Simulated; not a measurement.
Related calculations, starting from CF (chair-type functionalised monolayer).

The cell holds 4 atoms: 2 C and 2 F. Cell: a = 2.606 Å, b = 2.606 Å, c = 29.700 Å, α = 90.0°, β = 90.0°, γ = 120.0°. Vacuum lies along c.

```xyz
4
Lattice="2.6060 0.0000 0.0000 -1.3030 2.2569 0.0000 0.0000 0.0000 29.7000" Properties=species:S:1:pos:R:3
C     0.0000    1.5046   15.0962
C     1.3030    0.7523   14.6038
F     0.0000    1.5046   16.4689
F     1.3030    0.7523   13.2311
```

The structure was relaxed with PBE. The runs that relaxed it are not among those shown.

G0W0 on PBE, 9×9×1 mesh, PAW set soft_1 files, bands and screening cutoff raised together. Program: an electronic-structure code.

```
              run  1000 / bands  G0W0 gap (eV)
851 bands, 165 eV         1.175          6.937
468 bands, 110 eV         2.137          6.809
  86 bands, 33 eV         11.63          7.083
```

Fit the values against 1000 / bands by a straight line and predict the withheld run, 223 bands, 66 eV (1000 / bands = 4.484). How good is the prediction?

Least squares: the means are x = 4.98 and y = 6.943 eV; Σ(x − x̄)(y − ȳ) = 1.332 and Σ(x − x̄)² = 66.76, so the slope is 0.01995.

G0W0: 6.844 +0.01995 x eV, with an r.m.s. residual of 0.060 eV. It predicts 6.933 eV; the run gave 6.726 eV, a miss of −0.207 eV, 58 % of the range of the series. The form is too simple for this series.

With all rows in place the slope between neighbours lies between -0.1336 and +0.04999, so the series is no line and its intercept is not to be trusted.

Limits: not at the basis limit; coarse mesh for a sheet.

[Paths, hosts, dates, memory and timing lines, banners, echoed tables and standing remarks are left out of the program output.]

Measured cost of this study's runs, whether or not they are used above (G0W0, PBE, CF, 4 atoms, k-mesh 9×9×1, cutoff 420 eV, contour deformation), all on 1 × NVIDIA H100 80GB HBM3 (shared by up to 6 runs) with 3 threads of AMD EPYC 7R13 (Zen 3), shared host:

| empty bands | screening cutoff | wall time |
| --- | --- | --- |
| 457 | 110 eV | 31 s |
| 212 | 66 eV | 51 s |
| 75 | 33 eV | 20 s |
| 840 | 165 eV | 78 s |

[Logs are printed without paths, hosts, clocks, repeated set-up lines and the standing remarks that a program may print on its own settings, such as how far it seeks lower states.]

[Runs of the session that timed out or met a known fault of the program may be left out.]

[Cells called generated may have been cut or substituted from an entry of the Crystallography Open Database or the Materials Project.]

[Hosts, paths, dates, database ids (printed as entryN), source tags and the programs' standing remarks are cut or masked in the printed files.]
